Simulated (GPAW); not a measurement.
# Screening of a field by Ti2CCl2 MXene monolayer, part 2 of 2

How does Ti2CCl2 MXene monolayer screen a perpendicular field?

GPAW 26.7.0; GPAW, PAW setups; layer in a repeated cell with vacuum, relaxation of atoms and in-plane cell (the session's first sound run).

So far. Step 5 (In a field): The dipole is now -0.0345 e Å, against -1.0e-4 in the run without a field. Step 8 (Field on): The dipole is now 0.0345 e Å, against -1.0e-4 in the run without a field.

### 9. In a field

Level of this step: GPAW, PAW setups; slab in vacuum (GPAW).

File run.py:

```python
import json
import numpy as np
from ase import Atoms
from gpaw import GPAW, PW
from gpaw.external import ConstantElectricField

slab = Atoms(
    ['Cl', 'Ti', 'C', 'Ti', 'Cl'],
    positions=[
        [-0.00000, 1.86523, 9.00000],
        [1.61534, 0.93261, 10.68378],
        [-0.00000, 0.00000, 11.77440],
        [-0.00000, 1.86523, 12.86501],
        [1.61534, 0.93261, 14.54879]],
    cell=[[3.23068, -0.0, 0.0], [-1.61534, 2.79785, 0.0], [0.0, 0.0, 23.5488]],
    pbc=[True, True, False])

slab.calc = GPAW(mode=PW(500), xc='PBE', kpts={'size': (12, 12, 1), 'gamma': True},
                 occupations={'name': 'fermi-dirac', 'width': 0.05}, nbands='160%',
                 convergence={'density': 1e-05}, maxiter=200,
                 poissonsolver={'dipolelayer': 'xy'},
                 external=ConstantElectricField(0.2, [0, 0, 1]),
                 symmetry={'tolerance': 1e-3}, txt='slab.txt')
result = {}
energy = slab.get_potential_energy()
fermi = slab.calc.get_fermi_level()
v = slab.calc.get_electrostatic_potential().mean((0, 1)) - fermi
n = slab.calc.get_pseudo_density().mean((0, 1))
L = slab.cell[2, 2]
z = np.arange(len(v)) * L / len(v)
low, high = slab.positions[:, 2].min(), slab.positions[:, 2].max()
below, above = np.interp([low - 6.8, high + 6.8], z, v)
slopes = [np.interp(x, z, np.gradient(v, z)) for x in (low - 6.8, high + 6.8)]
eps = np.array([[slab.calc.get_eigenvalues(k, s) for k in range(len(slab.calc.get_ibz_k_points()))]
                for s in range(slab.calc.get_number_of_spins())]) - fermi
top, bottom = eps[eps < 0].max(), eps[eps > 0].min()
dipole = slab.get_dipole_moment()[2]
print(f'energy {energy:.4f} eV, Fermi level {fermi:.4f} eV, dipole {dipole:.5f} e A')
print(f'potential 6.8 A off the faces, from the Fermi level: lower {below:.4f} eV, upper {above:.4f} eV')
print(f'slope of the potential there: lower {slopes[0]:.5f}, upper {slopes[1]:.5f} eV/A')
print(f'nearest levels on the mesh: {top:.4f} and {bottom:.4f} eV')
print('magnetic moment', round(slab.get_magnetic_moment(), 3))
result.update(energy=energy, fermi=fermi, dipole=dipole, below=below, above=above, slopes=slopes, edges=[top, bottom],
              z=z.tolist(), v=v.tolist(), n=n.tolist(), positions=slab.positions.tolist(),
              forces=slab.get_forces(apply_constraint=False).tolist(), moments=slab.get_magnetic_moments().tolist())
json.dump(result, open('result.json', 'w'))
```

Run with:

```sh
$ OMP_NUM_THREADS=1 OPENBLAS_NUM_THREADS=1 python run.py
```

The log of the run:

```text
energy -32.9962 eV, Fermi level -0.1435 eV, dipole 0.06906 e A
potential 6.8 A off the faces, from the Fermi level: lower 5.3121 eV, upper 3.9296 eV
slope of the potential there: lower 0.00002, upper -0.00001 eV/A
nearest levels on the mesh: -0.0122 and 0.0114 eV
magnetic moment 0.0
```

The job ended after 2.6 min (1 thread of AMD EPYC 9B45 (Zen 5), shared host; peak memory 0.6 GiB).

Table of electrostatic potential energy of an electron (without an applied field's), less the Fermi level, planar mean by z:

z (Å), electrostatic potential energy of an electron (without an applied field's), less the Fermi level, planar mean (eV) and a bar from the least value:
```
      0.0        4.6 #############################
      0.5        5.3 ##############################
      1.0        5.3 ##############################
      1.5        5.3 ##############################
      2.0        5.3 ##############################
      2.5        5.3 ##############################
      3.0        5.3 ##############################
      3.5        5.3 ##############################
      4.0        5.3 ##############################
      4.5        5.3 ##############################
      5.0        5.3 ##############################
      5.5        5.3 ##############################
      6.0        5.3 ##############################
      6.5        5.3 ##############################
      7.0        5.3 ##############################
      7.5        5.0 ##############################
      8.0        3.6 ############################
      8.5       -3.5 ###################
      9.0      -18.0 #
      9.5       -6.0 ################
     10.0       -4.8 ##################
     10.5      -14.5 ######
     11.0      -12.2 ########
     11.5       -8.7 #############
     12.0       -9.5 ############
     12.5      -11.6 #########
     13.0      -15.8 ####
     13.5       -6.1 ################
     14.0       -6.0 ################
     14.5      -19.1 
     15.0       -6.1 ################
     15.5        2.0 ##########################
     16.0        3.6 ############################
     16.5        3.9 ############################
     17.0        3.9 ############################
     17.5        3.9 ############################
     18.0        3.9 ############################
     18.5        3.9 ############################
     19.0        3.9 ############################
     19.5        3.9 ############################
     20.0        3.9 ############################
     20.5        3.9 ############################
     21.0        3.9 ############################
     21.5        3.9 ############################
     22.0        3.9 ############################
     22.5        3.9 ############################
     23.0        3.9 ############################
```

The dipole is now 0.0691 e Å, against -1.0e-4 in the run without a field.

### 10. Field on

Changes to run.py since step 9:

```diff
@@ -21,3 +21,3 @@
                  poissonsolver={'dipolelayer': 'xy'},
-                 external=ConstantElectricField(0.2, [0, 0, 1]),
+                 external=ConstantElectricField(0.3, [0, 0, 1]),
                  symmetry={'tolerance': 1e-3}, txt='slab.txt')
```

The log of the run:

```text
energy -33.0049 eV, Fermi level -0.1449 eV, dipole 0.10361 e A
potential 6.8 A off the faces, from the Fermi level: lower 5.6599 eV, upper 3.5859 eV
slope of the potential there: lower 0.00002, upper -0.00001 eV/A
nearest levels on the mesh: -0.0121 and 0.0114 eV
magnetic moment 0.0
```

Wall time 2.6 min (1 thread); peak memory 0.6 GiB.

The dipole is now 0.104 e Å, against -1.0e-4 in the run without a field.

### 11. The series

The members are put on one axis.

This step: induced dipole against applied field (GPAW 26.7.0).

The dipole along the normal by field:

| field (V/Å) | dipole along the normal (e·Å) |
| --- | --- |
| -0.200 | -0.0691 |
| -0.100 | -0.0345 |
| -0.050 | -0.0173 |
| 0.000 | -1.0e-4 |
| 0.050 | 0.0173 |
| 0.100 | 0.0345 |
| 0.200 | 0.0691 |
| 0.300 | 0.104 |

### 12. A changed run

One more run, with changed settings.

This step: GPAW, PAW setups; slab in vacuum (GPAW 26.7.0).

Changes to run.py since step 10:

```diff
@@ -4,3 +4,2 @@
 from gpaw import GPAW, PW
-from gpaw.external import ConstantElectricField
 
@@ -17,7 +16,6 @@
 
-slab.calc = GPAW(mode=PW(500), xc='PBE', kpts={'size': (12, 12, 1), 'gamma': True},
+slab.calc = GPAW(mode=PW(500), xc='PBE', kpts={'size': (1, 1, 1), 'gamma': True},
                  occupations={'name': 'fermi-dirac', 'width': 0.05}, nbands='160%',
-                 convergence={'density': 1e-05}, maxiter=200,
+                 convergence={'density': 1e-05}, maxiter=100,
                  poissonsolver={'dipolelayer': 'xy'},
-                 external=ConstantElectricField(0.3, [0, 0, 1]),
                  symmetry={'tolerance': 1e-3}, txt='slab.txt')
```

The log of the run:

```text
energy -21.0086 eV, Fermi level -0.6188 eV, dipole -0.00010 e A
potential 6.8 A off the faces, from the Fermi level: lower 5.4416 eV, upper 5.4444 eV
slope of the potential there: lower 0.00002, upper -0.00002 eV/A
nearest levels on the mesh: -0.0000 and 0.0000 eV
magnetic moment 0.0
```

Elapsed: 4.3 s, on 1 thread; peak memory 0.19 GiB.

The run finished. A setting was moved off its sound value on purpose, so it serves as a test and not as the result.

The fault put into the input: one k-point (kpts = [1, 1]).

The two runs compared:

| quantity | this run | sound run | difference |
| --- | --- | --- | --- |
| upper work function (eV) | 5.4444 | 4.6206 | 0.824 |
| lower work function (eV) | 5.4416 | 4.6178 | 0.824 |

The two runs differ clearly in the lower work function: 5.44 eV against 4.62 eV.

### 13. Summary of results

| Item | Value |
| --- | --- |
| work function, both faces | 4.62 eV |
| dipole along the normal | -1.0e-4 e Å |
| induced dipole per field | 0.345 e Å per V/Å |
| out-of-plane polarisability per area, α/(ε0 A) | 6.91 Å |

In words: The field induces 0.345 e Å per V/Å, a polarisable thickness α/(ε0 A) of 6.91 Å beside 5.55 Å between the outermost nuclei. A perfect conductor would give the distance between its two image planes; a dielectric of thickness t gives t(1 - 1/ε). The induced dipole is linear in the field over this range. The starting lattice was a guess from atomic radii; the relaxation moved it by 4 %. The runs had no spin polarisation, so a magnetic state, which thin layers of d-metal atoms can have, wasn't tested. The layer's cell and atoms come from the relaxation; spin-orbit coupling and temperature are left out.

[Logs are printed without paths, hosts, clocks, repeated set-up lines and the standing remarks that a program may print on its own settings, such as how far it seeks lower states.]

[Hosts, paths, dates, database ids (printed as entryN), source tags and the programs' standing remarks are cut or masked in the printed files.]
